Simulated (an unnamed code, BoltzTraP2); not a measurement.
# Band extrema and thermoelectric coefficients of Tl2S (invented, antifluorite type)

Wanted: the gap, valleys, effective masses and constant-relaxation-time transport of Tl2S (invented, antifluorite type).

Program: the unnamed code. Level of theory: DFT PBEsol, scalar-relativistic, plane waves, PAW. Results are calculated unless marked as measured.

## Step 1: Set-up

It takes space group Fm-3m (No. 225, cubic). Conventional cell: a = 6.018 Å, b = 6.018 Å, c = 6.018 Å, α = 90.00°, β = 90.00°, γ = 90.00°. S has 8 Tl at 2.61 Å nearest. Tl has 4 S at 2.61 Å nearest. Farther neighbours and most contacts between anions are not listed.

As a file:

```cif
data_structure
_symmetry_space_group_name_H-M 'Fm-3m'
_symmetry_Int_Tables_number 225
_cell_length_a 6.0181
_cell_length_b 6.0181
_cell_length_c 6.0181
_cell_angle_alpha 90.000
_cell_angle_beta 90.000
_cell_angle_gamma 90.000
_cell_volume 217.96
loop_
_atom_site_label
_atom_site_type_symbol
_atom_site_symmetry_multiplicity
_atom_site_Wyckoff_symbol
_atom_site_fract_x
_atom_site_fract_y
_atom_site_fract_z
_atom_site_occupancy
S1 S 4 a 0.00000 0.00000 0.00000 1
Tl1 Tl 8 c 0.25000 0.75000 0.75000 1
```

## Step 2: A first look on a coarse mesh

A cheap first run: it tells metal from semiconductor and sets the mesh and the occupations of what follows.

File input.yaml:

```yaml
crystal:
  lattice:
    - [0.0, 3.00903, 3.00903]
    - [3.00903, 0.0, 3.00903]
    - [3.00903, 3.00903, 0.0]
  atoms:
    - { symbol: S, position: [0.0, 0.0, 0.0] }
    - { symbol: Tl, position: [0.25, 0.25, 0.25] }
    - { symbol: Tl, position: [0.75, 0.75, 0.75] }
kpoints:
  mp_grid: { grid: [6, 6, 6] }
hamiltonian:
  xc: pbesol
scf:
  occupations: { method: gaussian, width: 0.1 }
output:
  forces: true
  stress: true
  eigenvalues: true
```

The run is started by

```bash
dft run input.yaml --threads 2 --pin off --max-ram 5120MiB --backend cpu --events-out ev --progress --plain --runs-dir out
```

Numbers of over 12 decimals in the logs are rounded to 6 here.

The program printed:

```text
Engine: dft, aarch64-unknown-linux-gnu
Pseudopotentials: kind: paw
Pseudopotential: S, paw, valence charge 6, recommended cutoff 420 eV (normal), S.paw
Pseudopotential: Tl, paw, valence charge 13, recommended cutoff 420 eV (normal), Tl.paw
Functional definition: PBEsol
  exchange = pbesol_x
  correlation = pbesol_c
Crystal: 3 atoms, lattice volume = 54.489 Å³
Basis set: ecut = 420 eV, 1067 PW (Γ), exchange–correlation on 60×60×60 points (8 copies of the dense FFT grid, shifted against one another)
Bands: 20, of which v1, the nominal top of the filled ones, is band 16 counted from 1 (15 counted from 0)
Symmetry: 48 space group operations
Space group: Fm-3m (ITA 225), of the structure as read, at distance tolerance 3.8e-5 Å
k-points: 16 of 216
Non-local potential: S, projectors of the file, l = 0: 2, l = 1: 2, l = 2: 2
Non-local potential: Tl, projectors of the file, l = 0: 2, l = 1: 2, l = 2: 2, l = 3: 1
PAW form: soft (Blöchl's): semilocal exchange-correlation on the pseudo side does not see the compensation charge
PAW frozen core: S, regenerated for the run's functional, and the local potential with it (the file was generated under x = pbe(κ = 0.804, μ = 0.219515), c = pbe(β = 0.066725))
PAW frozen core: Tl, regenerated for the run's functional, and the local potential with it (the file was generated under x = pbe(κ = 0.804, μ = 0.219515), c = pbe(β = 0.066725))
PAW one-centre angular grid: S, 110 points (default); XC on 64 Gauss nodes
PAW one-centre angular grid: Tl, 590 points (default); XC on 64 Gauss nodes
Initial density: superposition of atomic densities (neutral atoms: chi_scale 0, normalization atom), corrected by the library's trained network
Initial wavefunctions: pseudopotential atomic-orbital guess
Functional: x = pbesol(κ = 0.804, μ = 0.123457), c = pbesol(β = 0.046)
SCF iter   1: F=—  HF=-23473.121212 eV  |F-HF|=—  |Δ(HF+E_count)|=         —  Δρ=5.83e-3  dr2=1.32e-2  ethr=1.77e-3  ⟨swp⟩=5.8  Hψ=1626  notcnv=0
preconditioner: auto → none  [insulator: Δε(μ)=0.233 eV  Ē_g=13.442 eV  σ=0.100 eV  W_gap=0.89  n_scr=14 (ndim 8)  ℏωp=28.5 eV  f_vac=0.000  D(μ)=0.43/eV (n_scr^D=0)  ε∞_Penn≈5.5]
SCF iter   2: F=—  HF=-23473.117409 eV  |F-HF|=—  |Δ(HF+E_count)|=   3.80e-3  Δρ=1.42e-3  dr2=5.30e-4  ethr=4.11e-5  ⟨swp⟩=2.1  Hψ=659  notcnv=0
SCF iter   3: F=—  HF=-23473.117474 eV  |F-HF|=—  |Δ(HF+E_count)|=   6.59e-5  Δρ=5.70e-4  dr2=9.81e-5  ethr=1.66e-6  ⟨swp⟩=2.1  Hψ=411  notcnv=0
SCF iter   4: F=—  HF=-23473.117479 eV  |F-HF|=—  |Δ(HF+E_count)|=   4.04e-6  Δρ=1.78e-4  dr2=3.37e-5  ethr=3.07e-7  ⟨swp⟩=2.0  Hψ=577  notcnv=0
iter 5 did not close the SCF: its close was put off for the readings that it lacked (scf_convergence_deferred on its scf_iter line)
SCF iter   5: F=-23473.117469 eV  HF=-23473.117469 eV  |F-HF|=9.26e-8  |Δ(HF+E_count)|=   9.50e-6  Δρ=1.96e-5  dr2=5.20e-8  ethr=1.05e-7  ⟨swp⟩=2.0  Hψ=409  notcnv=0
SCF iter   6: F=-23473.117469 eV  HF=-23473.117469 eV  |F-HF|=3.09e-9  |Δ(HF+E_count)|=   1.18e-7  Δρ=3.10e-6  dr2=4.02e-9  ethr=1.63e-10  ⟨swp⟩=2.4  Hψ=1235  notcnv=0
SCF 1 converged in 6 iterations: F = -23473.117469 eV  dr2 = 4.02e-9
  greatest PAW one-centre occupation: 0.961 electrons in one spin orbital (limit 2), on the Tl atom at site 2 (counted from 0), in its partial waves of l = 2
SCF converged after 6 iterations
Free energy (F): -23473.117469 eV
Harris-Foulkes:  -23473.117469 eV  (|F-HF|=3.09e-9)
Internal energy: -23473.115493 eV  (E = F + TS)
E sigma→0 (E₀):  -23473.116481 eV
Entropy (-TS):   -0.001977 eV (-0.659 meV/atom)
Fermi energy:    15.653722 eV
--- Per-component energies (eV) ---
  E_band       = 163.779955
  E_kinetic    = 795.639951
  E_local      = -1563.929403  (includes V_loc(G=0)·N_el)
  E_nonlocal   = 670.460307
  E_hartree    = 599.307665
  E_xc         = -564.715832
  E_vxc        = -386.068496  (∫ρ·V_xc dr)
  E_paw        = -20618.561355  (= ΣΔE_a)
  E_vpaw       = -550.940583  (= ΣTr[D̂ρ^β])
  E_aug_tail   = 0.000067  (compensation charges beyond the density's cutoff)
  E_ewald      = -2791.455371
  E_core_change = 0.138479  (= ΣΔE_core)
  E_smearing   = -0.001977  (= −TS)
  E_closure    = 0.000000  (closes the sum)
  Σ components = -23473.117469   (vs F -23473.117469, Δ=0.00e0)
--- Forces (eV/Å), atoms counted from 1 ---
  atom   1  S     -0.00000000    -0.00000000     0.00000000
  atom   2  Tl     0.00000000     0.00000000     0.00000000
  atom   3  Tl     0.00000000     0.00000000     0.00000000
  max |Σ_I F_I| component: 6.48e-17 eV/Å
--- Stress (GPa, compression-positive) ---
       52.531065      -0.000000      -0.000000
       -0.000000      52.531065      -0.000000
       -0.000000       0.000000      52.531065
  P = ⅓ Tr σ = 52.5311 GPa (525.311 kbar)
--- Band table (eV; the first three rows and the last of 16) ---
  k-point 0: bands = [... 12 lower, 11.9995, 11.9995, 11.9995, 15.1005, 15.1274, 15.1274, 15.1274, 21.9842]
  k-point 1: bands = [... 12 lower, 11.2018, 11.6720, 11.6720, 13.8830, 15.7536, 15.7536, 18.1421, 20.8948]
  k-point 2: bands = [... 12 lower, 10.0971, 11.2339, 11.2339, 15.5117, 16.5406, 16.5406, 18.4830, 20.9517]
  k-point 15: bands = [... 12 lower, 7.4960, 8.4577, 13.1860, 14.9010, 15.9300, 17.8031, 20.6505, 21.6137]
```

Wall time 0.74 s (2 threads of Arm Neoverse V2, shared host); peak memory 0.29 GiB; 1.3 s of CPU time.

The column dr2 measures how far the density is from self-consistency, as an energy; F and HF (Harris–Foulkes) agree once it is small.

Numbers from this step:

```
free energy                  : -23473.1175 eV
energy at zero smearing      : -23473.1165 eV
smearing term TS             : 0.001977 eV
pressure                     : 52.53 GPa
energy per atom              : -7824.3722 eV
volume per atom              : 18.16 Å³
gap on the ground-state mesh : 0 eV
```

The cell starts compressed (52.5 GPa), and the mesh shows no gap.

## Step 3: Rough relaxation

The start is far from rest, so a rough relaxation on the coarse mesh comes first.

input.yaml: that of step 2 with these lines changed.

```diff
@@ -19 +19,6 @@
   eigenvalues: true
+relax:
+  adjacent_minimum: "off"
+  f_tol: 0.05
+  max_steps: 80
+  cell: { stress_tol: 0.5 }
```

The program printed:

```text
[...]
Crystal: 3 atoms, lattice volume = 54.489 Å³
Basis set: ecut = 420 eV, 1067 PW (Γ), exchange–correlation on 60×60×60 points (8 copies of the dense FFT grid, shifted against one another)
Bands: 20, of which v1, the nominal top of the filled ones, is band 16 counted from 1 (15 counted from 0)
Symmetry: 48 space group operations
[...]
k-points: 16 of 216
[...]
SCF iter   1: F=—  HF=-23473.121213 eV  |F-HF|=—  |Δ(HF+E_count)|=         —  Δρ=5.83e-3  dr2=1.32e-2  ethr=1.77e-3  ⟨swp⟩=5.8  Hψ=1626  notcnv=0
[...]
SCF iter   6: F=-23473.117469 eV  HF=-23473.117469 eV  |F-HF|=3.10e-9  |Δ(HF+E_count)|=   1.18e-7  Δρ=3.10e-6  dr2=4.03e-9  ethr=1.63e-10  ⟨swp⟩=2.4  Hψ=1235  notcnv=0
SCF 1 converged in 6 iterations: F = -23473.117469 eV  dr2 = 4.03e-9
[...]
relax step   1: F+E_penalty+E_count = -23473.11746912 eV  Δ(F+E_penalty+E_count) = +0.000e0 eV  max|allowed force component| = 2.776e-17 eV/Å  Δτ_max = 0.0000 Å  P = +52.531 GPa  Ω = 54.489 Å³  (6 SCF iters, dr2 threshold 1.00e-7 eV, accepted)
Crystal: 3 atoms, lattice volume = 62.853 Å³
Basis set: ecut = 420 eV, 1243 PW (Γ), exchange–correlation on 60×60×60 points (8 copies of the dense FFT grid, shifted against one another)
[...]
iter 1 solved again at ethr=6.01e-5 eV; its pass at ethr=3.10e-3 eV (dr2=1.92e-2 eV) is discarded
[...]
SCF iter   6: F=-23475.106793 eV  HF=-23475.106793 eV  |F-HF|=6.32e-8  |Δ(HF+E_count)|=   3.81e-7  Δρ=1.09e-5  dr2=1.32e-7  ethr=9.37e-10  ⟨swp⟩=5.2  Hψ=1476  notcnv=0
SCF 2 converged in 6 iterations: F = -23475.106793 eV  dr2 = 1.32e-7
[...]
relax step   2: F+E_penalty+E_count = -23475.10679321 eV  Δ(F+E_penalty+E_count) = -1.989e0 eV  max|allowed force component| = 5.089e-17 eV/Å  Δτ_max = 0.0000 Å  P = +26.745 GPa  Ω = 62.853 Å³  energy of the carried Pulay correction = -3.435e-3 eV  (6 SCF iters, dr2 threshold 3.00e-7 eV, accepted)
Crystal: 3 atoms, lattice volume = 72.032 Å³
Basis set: ecut = 420 eV, 1411 PW (Γ), exchange–correlation on 60×60×60 points (8 copies of the dense FFT grid, shifted against one another)
[...]
SCF iter   6: F=-23476.169929 eV  HF=-23476.169929 eV  |F-HF|=5.33e-8  |Δ(HF+E_count)|=   3.27e-7  Δρ=9.44e-6  dr2=1.38e-7  ethr=9.37e-10  ⟨swp⟩=5.1  Hψ=1330  notcnv=0
SCF 3 converged in 6 iterations: F = -23476.169929 eV  dr2 = 1.38e-7
[...]
relax step   3: F+E_penalty+E_count = -23476.16992947 eV  Δ(F+E_penalty+E_count) = -1.063e0 eV  max|allowed force component| = 1.419e-16 eV/Å  Δτ_max = 0.0000 Å  P = +11.988 GPa  Ω = 72.032 Å³  energy of the carried Pulay correction = -6.687e-3 eV  (6 SCF iters, dr2 threshold 3.00e-7 eV, accepted)
[...]
relax step   4: F+E_penalty+E_count = -23476.62719796 eV  Δ(F+E_penalty+E_count) = -4.573e-1 eV  max|allowed force component| = 1.897e-16 eV/Å  Δτ_max = 0.0000 Å  P = +3.037 GPa  Ω = 82.332 Å³  energy of the carried Pulay correction = -9.828e-3 eV  (6 SCF iters, dr2 threshold 3.00e-7 eV, accepted)
[...]
relax step   5: F+E_penalty+E_count = -23476.66705181 eV  Δ(F+E_penalty+E_count) = -3.985e-2 eV  max|allowed force component| = 8.327e-17 eV/Å  Δτ_max = 0.0000 Å  P = -0.784 GPa  Ω = 88.427 Å³  energy of the carried Pulay correction = -1.148e-2 eV  (5 SCF iters, dr2 threshold 3.00e-7 eV, accepted)
[...]
relax step   6: F+E_penalty+E_count = -23476.67058307 eV  Δ(F+E_penalty+E_count) = -3.531e-3 eV  max|allowed force component| = 2.066e-16 eV/Å  Δτ_max = 0.0000 Å  P = +0.074 GPa  Ω = 87.006 Å³  energy of the carried Pulay correction = -1.111e-2 eV  (4 SCF iters, dr2 threshold 3.00e-7 eV, accepted)
[...]
relax step   7: F+E_penalty+E_count = -23476.75139271 eV  Δ(F+E_penalty+E_count) = -8.081e-2 eV  max|allowed force component| = 2.128e-16 eV/Å  Δτ_max = 0.0000 Å  P = +1.793 GPa  Ω = 87.006 Å³  stress off target by 1.79e0 GPa  SCF on the basis re-selected at this cell (its energy is not comparable with the rows above)  (7 SCF iters)
[...]
relax step   8: F+E_penalty+E_count = -23476.77306723 eV  Δ(F+E_penalty+E_count) = -2.167e-2 eV  max|allowed force component| = 1.511e-16 eV/Å  Δτ_max = 0.0000 Å  P = +0.638 GPa  Ω = 89.961 Å³  energy of the carried Pulay correction = -4.810e-4 eV  (5 SCF iters, dr2 threshold 3.00e-7 eV, accepted)
[...]
relax step   9: F+E_penalty+E_count = -23476.77642894 eV  Δ(F+E_penalty+E_count) = -3.362e-3 eV  max|allowed force component| = 1.357e-16 eV/Å  Δτ_max = 0.0000 Å  P = +0.049 GPa  Ω = 91.679 Å³  energy of the carried Pulay correction = -7.500e-4 eV  (5 SCF iters, dr2 threshold 3.00e-7 eV, accepted)
[...]
SCF iter   5: F=-23476.777159 eV  HF=-23476.777159 eV  |F-HF|=6.69e-10  |Δ(HF+E_count)|=   2.60e-9  Δρ=7.85e-7  dr2=2.38e-10  ethr=9.37e-12  ⟨swp⟩=2.9  Hψ=1252  notcnv=0
SCF 10 converged in 5 iterations: F = -23476.777159 eV  dr2 = 2.38e-10
relax step  10: F+E_penalty+E_count = -23476.77715945 eV  Δ(F+E_penalty+E_count) = -7.305e-4 eV  max|allowed force component| = 1.018e-16 eV/Å  Δτ_max = 0.0000 Å  P = +0.046 GPa  Ω = 91.679 Å³  stress off target by 4.61e-2 GPa  SCF on the basis re-selected at this cell (its energy is not comparable with the rows above)  (5 SCF iters)
[...]
SCF converged after 5 iterations
Free energy (F): -23476.777159 eV
[...]
Internal energy: -23476.777027 eV  (E = F + TS)
E sigma→0 (E₀):  -23476.777093 eV
Entropy (-TS):   -0.000132 eV (-0.044 meV/atom)
Fermi energy:    7.110998 eV
[...]
--- Stress (GPa, compression-positive) ---
        0.046086      -0.000000      -0.000000
       -0.000000       0.046086      -0.000000
        0.000000       0.000000       0.046086
  P = ⅓ Tr σ = 0.0461 GPa (0.461 kbar)
--- Band table (eV; the first three rows and the last of 16) ---
  k-point 0: bands = [... 12 lower, 4.2705, 5.0030, 5.0030, 5.0030, 8.1051, 8.1051, 8.1051, 12.6342]
  k-point 1: bands = [... 12 lower, 3.4690, 4.8593, 4.8593, 5.2974, 8.4246, 8.4246, 9.1843, 11.9191]
  k-point 2: bands = [... 12 lower, 2.2755, 4.6316, 4.6316, 6.2986, 8.9001, 8.9001, 9.9306, 11.7242]
  k-point 15: bands = [... 12 lower, 1.3837, 3.5094, 5.1835, 6.7974, 7.3062, 9.2372, 10.8527, 12.0119]
--- Relaxed structure (8 steps of the walk, 8 accepted, 2 SCFs on fresh bases) ---
  F+E_penalty+E_count = -23476.77715945 eV   max|allowed force component| = 1.018e-16 eV/Å   (the final SCF, on the basis selected at the relaxed cell)
  cell:  # Å, volume = 91.6788 Å³
    - [0, 3.578873, 3.578873]
    - [3.578873, 0, 3.578873]
    - [3.578873, 3.578873, 0]
  atoms:
    - { symbol: S, position: [0, 0, 0] }
    - { symbol: Tl, position: [0.250000, 0.250000, 0.250000] }
    - { symbol: Tl, position: [0.750000, 0.750000, 0.750000] }
```

Wall time 6.8 s (2 threads); peak memory 0.35 GiB; 13 s of CPU time.

Relaxation path:

```tsv
step	energy less that of the first step (eV)	largest force component (eV/Å)	pressure (GPa)	volume (Å³)
1	0.0000	0.0000	52.53	54.49
2	-1.9893	0.0000	26.75	62.85
3	-3.0525	0.0000	11.99	72.03
4	-3.5097	0.0000	3.04	82.33
5	-3.5496	0.0000	-0.78	88.43
6	-3.5531	0.0000	0.07	87.01
7*	-3.6339	0.0000	1.79	87.01
8	-3.6556	0.0000	0.64	89.96
9	-3.6590	0.0000	0.05	91.68
10*	-3.6597	0.0000	0.05	91.68
```

Relaxation steps marked * repeat the geometry before them on a plane-wave basis chosen anew for their cell, so energy and pressure can jump there.

The run keeps the 48 symmetry operations that it works with, so distortions that break them were not tested.

```tsv
cell as run	before	after	change
a (Å)	4.255	5.061	+18.9 %
b (Å)	4.255	5.061	+18.9 %
c (Å)	4.255	5.061	+18.9 %
volume (Å³/atom)	18.16	30.56	+68.3 %
```

The relaxed structure:

```cif
data_structure
_symmetry_space_group_name_H-M 'P 1'
_symmetry_Int_Tables_number 1
_cell_length_a 5.0613
_cell_length_b 5.0613
_cell_length_c 5.0613
_cell_angle_alpha 60.000
_cell_angle_beta 60.000
_cell_angle_gamma 60.000
_cell_volume 91.68
loop_
_atom_site_label
_atom_site_type_symbol
_atom_site_fract_x
_atom_site_fract_y
_atom_site_fract_z
_atom_site_occupancy
S1 S 0.00000 0.00000 0.00000 1
Tl2 Tl 0.25000 0.25000 0.25000 1
Tl3 Tl 0.75000 0.75000 0.75000 1
```

Numbers from this step:

```yaml
free_energy: -23476.7772 eV
energy_at_zero_smearing: -23476.7771 eV
pressure: 0.04609 GPa
energy_per_atom: -7825.5924 eV
volume_per_atom: 30.56 Å³
vbm_k: 0, 0, -0.5
cbm_k: 0.1667, -0.5, -0.3333
gap_on_the_ground_state_mesh: 0.3634 eV
direct_gap_on_the_ground_state_mesh: 0.5088 eV
```

The relaxation ends with a pressure of 0.05 GPa.

(Part 1 of 3 ends here.)

[Launcher and loader lines and one remark on files are left out of these logs.]

[Logs are printed without paths, hosts, clocks, repeated set-up lines and the standing remarks that a program may print on its own settings, such as how far it seeks lower states.]

[Hosts, paths, dates, database ids (printed as entryN), source tags and the programs' standing remarks are cut or masked in the printed files.]
